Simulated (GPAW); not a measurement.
# Conductance along a series: furan-2,5-dithiol between two Ni chains

Aim: how the conductance and the thermopower change along a series of junctions, furan-2,5-dithiol between two Ni chains.

Calculated with GPAW 26.7.0; GPAW LCAO, PAW setups; Landauer transmission from Green's functions with principal layers (ASE), zero bias.

## Step 1: Set-up

The cell holds 23 atoms: 14 Ni, 2 S, 2 H, 4 C and 1 O. Its edges and angles: a = 12.185 Å, b = 9.000 Å, c = 37.965 Å, α = 90.0°, β = 90.0°, γ = 90.0°. Regions: left lead, 7 atoms (7 Ni); channel, 9 atoms (2 S, 2 H, 4 C and 1 O); right lead, 7 atoms (7 Ni). Vacuum lies along a and b. The structure is stacked along c, and the current runs across the ab planes.

## Step 2: Junction, box 12.2 × 9 Å, bond direction share 0

Each member tilts the metal-anchor bond further from the wire's axis (share 0) towards the direction that the anchor's hydrogen or lone pair had (share 1); basis and functional stay.

run.py

```python
import json
import numpy as np
from ase import Atoms
from ase.transport.calculators import TransportCalculator
from gpaw import GPAW, FermiDirac
from gpaw.lcao.tools import get_lcao_hamiltonian
from scipy.linalg import eigh

# The junction with lead layers at both ends, along the third cell vector
device = Atoms(
    ['Ni', 'Ni', 'Ni', 'Ni', 'Ni', 'Ni', 'Ni', 'S', 'H', 'C', 'C', 'O', 'C', 'C', 'H', 'S', 'Ni', 'Ni', 'Ni', 'Ni', 'Ni', 'Ni', 'Ni'],
    positions=[
        [6.09253, 4.50000, 1.08000],
        [6.09253, 4.50000, 3.24000],
        [6.09253, 4.50000, 5.40000],
        [6.09253, 4.50000, 7.56000],
        [6.09253, 4.50000, 9.72000],
        [6.09253, 4.50000, 11.88000],
        [6.09253, 4.50000, 14.04000],
        [6.09253, 4.50000, 16.27000],
        [8.92715, 4.50001, 17.61210],
        [6.74807, 4.50000, 17.87907],
        [8.06959, 4.50001, 18.27052],
        [5.94708, 4.50000, 18.98134],
        [8.07139, 4.50000, 19.68747],
        [6.74990, 4.50000, 20.08411],
        [8.93506, 4.49999, 20.33730],
        [6.09253, 4.50000, 21.69531],
        [6.09253, 4.50000, 23.92531],
        [6.09253, 4.50000, 26.08531],
        [6.09253, 4.50000, 28.24531],
        [6.09253, 4.50000, 30.40531],
        [6.09253, 4.50000, 32.56531],
        [6.09253, 4.50000, 34.72531],
        [6.09253, 4.50000, 36.88531]],
    cell=[[12.18506, 0.0, 0.0], [0.0, 9.0, 0.0], [0.0, 0.0, 37.96531]],
    pbc=True,
    magmoms=[1.0, 1.0, 1.0, 1.0, 1.0, 1.0, 1.0, 0.0, 0.0, 0.0, 0.0, 0.0, 0.0, 0.0, 0.0, 0.0, 1.0, 1.0, 1.0, 1.0, 1.0, 1.0, 1.0])

# One principal layer of the lead: the first 5 atoms of the device
lead = Atoms(
    ['Ni', 'Ni', 'Ni', 'Ni', 'Ni'],
    positions=[
        [6.09253, 4.50000, 1.08000],
        [6.09253, 4.50000, 3.24000],
        [6.09253, 4.50000, 5.40000],
        [6.09253, 4.50000, 7.56000],
        [6.09253, 4.50000, 9.72000]],
    cell=[[12.18506, 0.0, 0.0], [0.0, 9.0, 0.0], [0.0, 0.0, 10.8]],
    pbc=True,
    magmoms=[1.0, 1.0, 1.0, 1.0, 1.0])

settings = dict(mode='lcao', basis='dzp', xc='PBE', h=0.18,
                occupations=FermiDirac(0.1), maxiter=250,
                mixer=dict(beta=0.05, nmaxold=8, weight=100.0),
                convergence=dict(density=0.0001))
energies = np.arange(-2, 2 + 1e-9, 0.05)
eta = 0.0001
n1, n2 = 1, 1
# k and -k transmit alike, so half of the mesh across the current serves
mesh = [(i, j) for i in range(n1) for j in range(n2) if (i, j) <= (-i % n1, -j % n2)]
weights = np.array([1 if (i, j) == (-i % n1, -j % n2) else 2 for i, j in mesh]) / (n1 * n2)

# [... helper functions left out ...]
fermi_lead = ground_state(lead, (1, 1, 11), 'lead.txt')
fermi_device = ground_state(device, (1, 1, 2), 'device.txt')
# [... loop over the mesh left out, but for ...]
        # Shift the lead onto the potential of the device's first layer
        shift = ((H[:, 0, 0] - H0[:, 0, 0]) / S0[0, 0]).real.mean()
# [...]
kT = 8.617333e-5 * 300
bias = [0.1, 0.2, 0.5, 1.0, 1.5, 2.0]
# [... integrals and printing left out ...]
```

The run is started by

```console
$ OMP_NUM_THREADS=1 OPENBLAS_NUM_THREADS=1 python run.py
```

The program printed:

```text
basis functions: device 479, principal layer 135
Fermi level: lead -3.7239 eV, device -3.7647 eV; lead shifted by -0.0061 eV
largest coupling past the next layer 1.00e-05 eV, largest misfit of the first layer 0.134 eV
  E-E_F (eV)   T up        T down      [channel counts left out]
    -2.000    1.0353e+00  3.1416e-03
    -1.950    1.0331e+00  5.9561e-02
    -1.900    1.0295e+00  2.3428e-01
    -1.850    1.0251e+00  1.7549e-01
    -1.800    1.0214e+00  2.2121e-01
    -1.750    1.0167e+00  2.2608e-01
    -1.700    1.0166e+00  2.3065e-01
    -1.650    1.0188e+00  2.3592e-01
    -1.600    1.0227e+00  2.3790e-01
    -1.550    1.0264e+00  2.3949e-01
    -1.500    1.0288e+00  2.4686e-01
    -1.450    1.0299e+00  2.6560e-01
    -1.400    1.0311e+00  2.9794e-01
    -1.350    1.0342e+00  3.4504e-01
    -1.300    1.0402e+00  4.2414e-01
    -1.250    1.0476e+00  5.0598e-01
[...]
1.650    1.7508e-02  1.5742e-02
     1.700    1.8016e-02  1.6229e-02
     1.750    1.8540e-02  1.6735e-02
     1.800    1.9080e-02  1.7257e-02
     1.850    1.9633e-02  1.7793e-02
     1.900    2.0193e-02  1.8340e-02
     1.950    2.0671e-02  1.8895e-02
     2.000    2.1621e-02  1.9449e-02
conductance at 300 K: 0.44512 G0 a cell; thermopower 0.8451 uV/K
current from the zero-bias T(E) at 0.1 V: 3.4503 uA
current from the zero-bias T(E) at 0.2 V: 6.9107 uA
current from the zero-bias T(E) at 0.5 V: 17.438 uA
current from the zero-bias T(E) at 1.0 V: 35.483 uA
current from the zero-bias T(E) at 1.5 V: 51.228 uA
current from the zero-bias T(E) at 2.0 V: 67.858 uA
```

It took 14 min on 1 thread of Arm Neoverse V2, shared host; peak memory 3 GiB.

Numbers from this step:

```yaml
conductance: 0.4451 G₀
largest_coupling_past_the_next_principal_layer: 1.00e-5 eV
largest_misfit_of_the_first_principal_layer: 0.1341 eV
shift_that_aligns_the_lead: -0.006132 eV
basis_functions_of_the_junction: 479
basis_functions_of_a_principal_layer: 135
transmission_at_the_fermi_level_spin_up: 0.01154
transmission_at_the_fermi_level_spin_down: 0.8780
```

Each spin. Table of transmission, zone mean by energy, zero at the Fermi level:

| energy (eV) | T, spin up | T, spin down |
| --- | --- | --- |
| -2.00 | 1.04 | 0.00314 |
| -1.90 | 1.03 | 0.234 |
| -1.80 | 1.02 | 0.221 |
| -1.70 | 1.02 | 0.231 |
| -1.55 | 1.03 | 0.239 |
| -1.45 | 1.03 | 0.266 |
| -1.35 | 1.03 | 0.345 |
| -1.25 | 1.05 | 0.506 |
| -1.15 | 1.06 | 0.662 |
| -1.05 | 1.04 | 0.767 |
| -0.90 | 0.906 | 0.873 |
| -0.80 | 0.654 | 0.938 |
| -0.70 | 0.304 | 0.990 |
| -0.60 | 0.0228 | 1.02 |
| -0.50 | 0.0159 | 1.02 |
| -0.40 | 0.0136 | 0.991 |
| -0.25 | 0.0122 | 0.937 |
| -0.15 | 0.0118 | 0.905 |
| -0.05 | 0.0116 | 0.883 |
| 0.00 | 0.0115 | 0.878 |
| 0.05 | 0.0115 | 0.873 |
| 0.15 | 0.0114 | 0.873 |
| 0.25 | 0.0113 | 0.876 |
| 0.40 | 0.0113 | 0.866 |
| 0.50 | 0.0113 | 0.816 |
| 0.60 | 0.0114 | 0.698 |
| 0.70 | 0.0116 | 0.0155 |
| 0.80 | 0.0118 | 0.0132 |
| 0.90 | 0.0122 | 0.0125 |
| 1.05 | 0.0129 | 0.0123 |
| 1.15 | 0.0134 | 0.0124 |
| 1.25 | 0.0141 | 0.0128 |
| 1.35 | 0.0148 | 0.0134 |
| 1.45 | 0.0156 | 0.0140 |
| 1.55 | 0.0165 | 0.0148 |
| 1.70 | 0.0180 | 0.0162 |
| 1.80 | 0.0191 | 0.0173 |
| 1.90 | 0.0202 | 0.0183 |
| 2.00 | 0.0216 | 0.0194 |

Not self-consistent under bias; the bias window is split evenly. Table of current through one cell, from the zero-bias transmission by bias:

| bias (V) | current through one cell, from the zero-bias transmission (μA) |
| --- | --- |
| 0.100 | 3.45 |
| 0.200 | 6.91 |
| 0.500 | 17.4 |
| 1.000 | 35.5 |
| 1.500 | 51.2 |
| 2.000 | 67.9 |

Table of transmission of the three most open eigenchannels by energy, zero at the Fermi level:

| energy (eV) | channel 1 up | channel 2 up | channel 3 up | channel 1 down | channel 2 down | channel 3 down |
| --- | --- | --- | --- | --- | --- | --- |
| -2.000 | 0.996 | 0.0308 | 0.00854 | 0.00314 | 1.0e-11 | 0 |
| -1.800 | 0.985 | 0.0308 | 0.00609 | 0.146 | 0.0725 | 0.00264 |
| -1.600 | 0.990 | 0.0279 | 0.00448 | 0.194 | 0.0424 | 0.00183 |
| -1.400 | 0.995 | 0.0314 | 0.00472 | 0.266 | 0.0304 | 0.00109 |
| -1.200 | 0.990 | 0.0556 | 0.00721 | 0.562 | 0.0260 | 9.6e-4 |
| -1.000 | 0.911 | 0.0958 | 0.00712 | 0.779 | 0.0252 | 9.9e-4 |
| -0.800 | 0.572 | 0.0791 | 0.00291 | 0.913 | 0.0240 | 8.3e-4 |
| -0.600 | 0.0228 | 6.3e-11 | 0 | 0.995 | 0.0221 | 6.9e-4 |
| -0.400 | 0.0136 | 0 | 0 | 0.970 | 0.0201 | 5.9e-4 |
| -0.200 | 0.0120 | 0 | 0 | 0.898 | 0.0207 | 4.7e-4 |
| 0.000 | 0.0115 | 0 | 0 | 0.856 | 0.0221 | 3.9e-4 |
| 0.200 | 0.0113 | 0 | 0 | 0.850 | 0.0238 | 3.4e-4 |
| 0.400 | 0.0113 | 0 | 0 | 0.842 | 0.0245 | 2.4e-4 |
| 0.600 | 0.0114 | 0 | 0 | 0.678 | 0.0202 | 8.5e-5 |
| 0.800 | 0.0118 | 0 | 0 | 0.0132 | 1.4e-11 | 1.7e-12 |
| 1.000 | 0.0126 | 0 | 0 | 0.0123 | 1.7e-12 | 0 |
| 1.200 | 0.0137 | 0 | 0 | 0.0126 | 1.7e-12 | 0 |
| 1.400 | 0.0152 | 0 | 0 | 0.0137 | 1.6e-12 | 0 |
| 1.600 | 0.0170 | 0 | 0 | 0.0153 | 1.5e-12 | 0 |
| 1.800 | 0.0191 | 0 | 0 | 0.0173 | 1.4e-12 | 0 |
| 2.000 | 0.0213 | 3.6e-4 | 4.5e-6 | 0.0194 | 4.3e-12 | 0 |

Site moment by atom:

| atom | site moment (μB) |
| --- | --- |
| Ni1 | 1.20 |
| Ni2 | 1.19 |
| Ni3 | 1.21 |
| Ni4 | 1.19 |
| Ni5 | 1.20 |
| Ni6 | 1.24 |
| Ni7 | 1.11 |
| S8 | 0.03 |
| H9 | 0.00 |
| C10 | -0.01 |
| C11 | 0.00 |
| O12 | 0.00 |
| C13 | 0.00 |
| C14 | -0.01 |
| H15 | 0.00 |
| S16 | 0.03 |
| Ni17 | 1.11 |
| Ni18 | 1.24 |
| Ni19 | 1.20 |
| Ni20 | 1.19 |
| Ni21 | 1.21 |
| Ni22 | 1.19 |
| Ni23 | 1.20 |

Couplings past the next layer reach 1.0e-5 eV, small enough to drop; the matrix elements of the cell's first layer differ from the bulk lead's by up to 0.13 eV. That layer keeps its own values in the calculation, and only beyond it is the lead taken as perfect. The Fermi levels of lead and junction count from different zeros of potential, one for each periodic cell; with both set to zero, the small remaining shift is what aligns them. By hand: G = 0.4451 × 77.48 μS = 34.5 μS, a resistance of 29.0 kΩ; at 0.1 V a linear junction would pass 3.45 μA, and the integral over the bias window gives 3.45 μA.

## Step 3: Junction, box 12.7 × 9 Å: share of the anchor's own bond direction = 0.25

System of this step: furan-2,5-dithiol between two Ni chains. The cell holds 23 atoms: 14 Ni, 2 S, 4 C, 2 H and 1 O. Cell: a = 12.694 Å, b = 9.000 Å, c = 37.857 Å, α = 90.0°, β = 90.0°, γ = 90.0°. Regions: left lead, 7 atoms (7 Ni); channel, 9 atoms (2 S, 4 C, 2 H and 1 O); right lead, 7 atoms (7 Ni). Vacuum lies along a and b. The structure is stacked along c, and the current runs across the ab planes.

run.py

```python
import json
import numpy as np
from ase import Atoms
from ase.transport.calculators import TransportCalculator
from gpaw import GPAW, FermiDirac
from gpaw.lcao.tools import get_lcao_hamiltonian
from scipy.linalg import eigh

# The junction with lead layers at both ends, along the third cell vector
device = Atoms(
    ['Ni', 'Ni', 'Ni', 'Ni', 'Ni', 'Ni', 'Ni', 'S', 'C', 'H', 'C', 'O', 'C', 'C', 'H', 'S', 'Ni', 'Ni', 'Ni', 'Ni', 'Ni', 'Ni', 'Ni'],
    positions=[
        [6.34703, 4.50000, 1.08000],
        [6.34703, 4.50000, 3.24000],
        [6.34703, 4.50000, 5.40000],
        [6.34703, 4.50000, 7.56000],
        [6.34703, 4.50000, 9.72000],
        [6.34703, 4.50000, 11.88000],
        [6.34703, 4.50000, 14.04000],
        [6.80831, 4.50001, 16.22177],
        [7.24877, 4.50001, 17.90250],
        [9.44406, 4.50001, 17.92152],
        [8.50807, 4.50001, 18.46268],
        [6.31108, 4.50000, 18.89109],
        [8.32537, 4.50000, 19.86780],
        [6.96348, 4.50000, 20.08901],
        [9.09707, 4.49999, 20.62456],
        [6.10192, 4.50000, 21.60090],
        [6.34703, 4.50000, 23.81739],
        [6.34703, 4.50000, 25.97739],
        [6.34703, 4.50000, 28.13739],
        [6.34703, 4.50000, 30.29739],
        [6.34703, 4.50000, 32.45739],
        [6.34703, 4.50000, 34.61739],
        [6.34703, 4.50000, 36.77739]],
    cell=[[12.69406, 0.0, 0.0], [0.0, 9.0, 0.0], [0.0, 0.0, 37.85739]],
    pbc=True,
    magmoms=[1.0, 1.0, 1.0, 1.0, 1.0, 1.0, 1.0, 0.0, 0.0, 0.0, 0.0, 0.0, 0.0, 0.0, 0.0, 0.0, 1.0, 1.0, 1.0, 1.0, 1.0, 1.0, 1.0])

# One principal layer of the lead: the first 5 atoms of the device
lead = Atoms(
    ['Ni', 'Ni', 'Ni', 'Ni', 'Ni'],
    positions=[
        [6.34703, 4.50000, 1.08000],
        [6.34703, 4.50000, 3.24000],
        [6.34703, 4.50000, 5.40000],
        [6.34703, 4.50000, 7.56000],
        [6.34703, 4.50000, 9.72000]],
    cell=[[12.69406, 0.0, 0.0], [0.0, 9.0, 0.0], [0.0, 0.0, 10.8]],
    pbc=True,
    magmoms=[1.0, 1.0, 1.0, 1.0, 1.0])

settings = dict(mode='lcao', basis='dzp', xc='PBE', h=0.18,
                occupations=FermiDirac(0.1), maxiter=250,
                mixer=dict(beta=0.05, nmaxold=8, weight=100.0),
                convergence=dict(density=0.0001))
energies = np.arange(-2, 2 + 1e-9, 0.05)
eta = 0.0001
n1, n2 = 1, 1
# k and -k transmit alike, so half of the mesh across the current serves
mesh = [(i, j) for i in range(n1) for j in range(n2) if (i, j) <= (-i % n1, -j % n2)]
weights = np.array([1 if (i, j) == (-i % n1, -j % n2) else 2 for i, j in mesh]) / (n1 * n2)

# [... helper functions left out ...]
fermi_lead = ground_state(lead, (1, 1, 11), 'lead.txt')
fermi_device = ground_state(device, (1, 1, 2), 'device.txt')
# [... loop over the mesh left out, but for ...]
        # Shift the lead onto the potential of the device's first layer
        shift = ((H[:, 0, 0] - H0[:, 0, 0]) / S0[0, 0]).real.mean()
# [...]
kT = 8.617333e-5 * 300
bias = [0.1, 0.2, 0.5, 1.0, 1.5, 2.0]
# [... integrals and printing left out ...]
```

The program printed:

```text
basis functions: device 479, principal layer 135
Fermi level: lead -3.7502 eV, device -3.7768 eV; lead shifted by -0.0295 eV
largest coupling past the next layer 1.00e-05 eV, largest misfit of the first layer 0.326 eV
  E-E_F (eV)   T up        T down      [channel counts left out]
    -2.000    1.0346e+00  7.5008e-02
    -1.950    1.0299e+00  1.4415e-01
    -1.900    1.0235e+00  2.5467e-01
    -1.850    1.0174e+00  2.4791e-01
    -1.800    1.0166e+00  2.4918e-01
    -1.750    9.9104e-01  2.4284e-01
    -1.700    1.0215e+00  2.4205e-01
    -1.650    9.9928e-01  2.4465e-01
    -1.600    1.0298e+00  2.4679e-01
    -1.550    1.0255e+00  2.4962e-01
    -1.500    9.6944e-01  2.5792e-01
    -1.450    2.4766e-01  2.7685e-01
    -1.400    1.0221e+00  3.1048e-01
    -1.350    1.0339e+00  3.6385e-01
    -1.300    1.0428e+00  4.3570e-01
    -1.250    1.0489e+00  5.1891e-01
[...]
1.650    1.0850e-02  9.6598e-03
     1.700    1.1167e-02  9.9508e-03
     1.750    1.1497e-02  1.0257e-02
     1.800    1.1841e-02  1.0578e-02
     1.850    1.2201e-02  1.0915e-02
     1.900    1.2584e-02  1.1272e-02
     1.950    1.4119e-02  1.1653e-02
     2.000    1.6558e-02  1.2077e-02
conductance at 300 K: 0.45832 G0 a cell; thermopower 1.168 uV/K
current from the zero-bias T(E) at 0.1 V: 3.5383 uA
current from the zero-bias T(E) at 0.2 V: 7.0897 uA
current from the zero-bias T(E) at 0.5 V: 18.035 uA
current from the zero-bias T(E) at 1.0 V: 36.586 uA
current from the zero-bias T(E) at 1.5 V: 51.28 uA
current from the zero-bias T(E) at 2.0 V: 67.714 uA
```

It took 37 min on 1 thread; peak memory 3.1 GiB.

This step gave:

- conductance: 0.4583 G₀
- largest misfit of the first principal layer: 0.3257 eV
- shift that aligns the lead: -0.02950 eV
- transmission at the Fermi level, spin up: 0.007499
- transmission at the Fermi level, spin down: 0.9705

Each spin. Table of transmission, zone mean by energy, zero at the Fermi level:

| energy (eV) | T, spin up | T, spin down |
| --- | --- | --- |
| -2.00 | 1.03 | 0.0750 |
| -1.85 | 1.02 | 0.248 |
| -1.70 | 1.02 | 0.242 |
| -1.60 | 1.03 | 0.247 |
| -1.45 | 0.248 | 0.277 |
| -1.30 | 1.04 | 0.436 |
| -1.15 | 1.06 | 0.669 |
| -1.05 | 1.05 | 0.755 |
| -0.90 | 0.921 | 0.843 |
| -0.75 | 0.493 | 0.955 |
| -0.60 | 0.0125 | 1.02 |
| -0.50 | 0.00976 | 1.02 |
| -0.35 | 0.00832 | 0.978 |
| -0.20 | 0.00779 | 0.951 |
| -0.05 | 0.00755 | 0.870 |
| 0.00 | 0.00750 | 0.971 |
| 0.05 | 0.00745 | 0.823 |
| 0.20 | 0.00732 | 0.964 |
| 0.35 | 0.00723 | 0.917 |
| 0.50 | 0.00719 | 0.941 |
| 0.60 | 0.00722 | 0.907 |
| 0.75 | 0.00735 | 0.00860 |
| 0.90 | 0.00760 | 0.00785 |
| 1.05 | 0.00800 | 0.00769 |
| 1.15 | 0.00833 | 0.00777 |
| 1.30 | 0.00895 | 0.00811 |
| 1.45 | 0.00969 | 0.00866 |
| 1.60 | 0.0105 | 0.00938 |
| 1.70 | 0.0112 | 0.00995 |
| 1.85 | 0.0122 | 0.0109 |
| 2.00 | 0.0166 | 0.0121 |

Not self-consistent under bias; the bias window is split evenly. The current through one cell, from the zero-bias transmission by bias:

| bias (V) | current through one cell, from the zero-bias transmission (μA) |
| --- | --- |
| 0.100 | 3.54 |
| 0.200 | 7.09 |
| 0.500 | 18.0 |
| 1.000 | 36.6 |
| 1.500 | 51.3 |
| 2.000 | 67.7 |

Table of transmission of the three most open eigenchannels by energy, zero at the Fermi level:

| energy (eV) | channel 1 up | channel 2 up | channel 3 up | channel 1 down | channel 2 down | channel 3 down |
| --- | --- | --- | --- | --- | --- | --- |
| -2.00 | 0.993 | 0.0339 | 0.00731 | 0.0750 | 1.3e-12 | 0 |
| -1.85 | 0.978 | 0.0343 | 0.00547 | 0.141 | 0.103 | 0.00353 |
| -1.70 | 0.985 | 0.0322 | 0.00412 | 0.193 | 0.0462 | 0.00294 |
| -1.50 | 0.934 | 0.0323 | 0.00337 | 0.227 | 0.0296 | 0.00145 |
| -1.35 | 0.989 | 0.0408 | 0.00401 | 0.339 | 0.0238 | 0.00102 |
| -1.20 | 0.985 | 0.0672 | 0.00516 | 0.575 | 0.0244 | 0.00102 |
| -1.05 | 0.931 | 0.112 | 0.00616 | 0.729 | 0.0252 | 9.7e-4 |
| -0.90 | 0.771 | 0.146 | 0.00404 | 0.818 | 0.0242 | 8.1e-4 |
| -0.70 | 0.0334 | 1.4e-6 | 1.1e-8 | 0.960 | 0.0224 | 6.2e-4 |
| -0.55 | 0.0108 | 1.3e-12 | 0 | 0.996 | 0.0304 | 6.9e-4 |
| -0.40 | 0.00864 | 0 | 0 | 0.974 | 0.0231 | 5.3e-4 |
| -0.25 | 0.00792 | 0 | 0 | 0.888 | 0.0247 | 4.5e-4 |
| -0.10 | 0.00762 | 0 | 0 | 0.921 | 0.0260 | 3.8e-4 |
| 0.00 | 0.00750 | 0 | 0 | 0.943 | 0.0268 | 3.5e-4 |
| 0.10 | 0.00740 | 0 | 0 | 0.916 | 0.0284 | 3.1e-4 |
| 0.25 | 0.00728 | 0 | 0 | 0.903 | 0.0318 | 2.2e-4 |
| 0.40 | 0.00721 | 0 | 0 | 0.885 | 0.0341 | 1.2e-4 |
| 0.55 | 0.00720 | 0 | 0 | 0.916 | 0.0319 | 1.4e-5 |
| 0.70 | 0.00729 | 0 | 0 | 0.00918 | 7.9e-10 | 0 |
| 0.90 | 0.00760 | 0 | 0 | 0.00785 | 0 | 0 |
| 1.05 | 0.00800 | 0 | 0 | 0.00769 | 0 | 0 |
| 1.20 | 0.00853 | 0 | 0 | 0.00786 | 0 | 0 |
| 1.35 | 0.00919 | 0 | 0 | 0.00827 | 0 | 0 |
| 1.50 | 0.00997 | 0 | 0 | 0.00888 | 0 | 0 |
| 1.70 | 0.0112 | 0 | 0 | 0.00995 | 0 | 0 |
| 1.85 | 0.0122 | 0 | 0 | 0.0109 | 0 | 0 |
| 2.00 | 0.0156 | 9.6e-4 | 1.6e-5 | 0.0121 | 1.2e-11 | 0 |

Site moment by atom:

| atom | site moment (μB) |
| --- | --- |
| Ni1 | 1.20 |
| Ni2 | 1.20 |
| Ni3 | 1.21 |
| Ni4 | 1.19 |
| Ni5 | 1.21 |
| Ni6 | 1.24 |
| Ni7 | 1.13 |
| S8 | 0.05 |
| C9 | -0.01 |
| H10 | 0.00 |
| C11 | 0.00 |
| O12 | 0.00 |
| C13 | 0.00 |
| C14 | -0.01 |
| H15 | 0.00 |
| S16 | 0.02 |
| Ni17 | 1.11 |
| Ni18 | 1.24 |
| Ni19 | 1.20 |
| Ni20 | 1.19 |
| Ni21 | 1.21 |
| Ni22 | 1.20 |
| Ni23 | 1.21 |

The conductance, 0.458 G₀, lies 3.0 % above that of the member before. The first layer now differs from the lead by 0.33 eV after a shift of -0.030 eV, a far poorer match of lead and junction than at the start, whatever the conductance shows.

[end of part 1 of 3]

[Logs are printed without paths, hosts, clocks, repeated set-up lines and the standing remarks that a program may print on its own settings, such as how far it seeks lower states.]

[Hosts, paths, dates, database ids (printed as entryN), source tags and the programs' standing remarks are cut or masked in the printed files.]
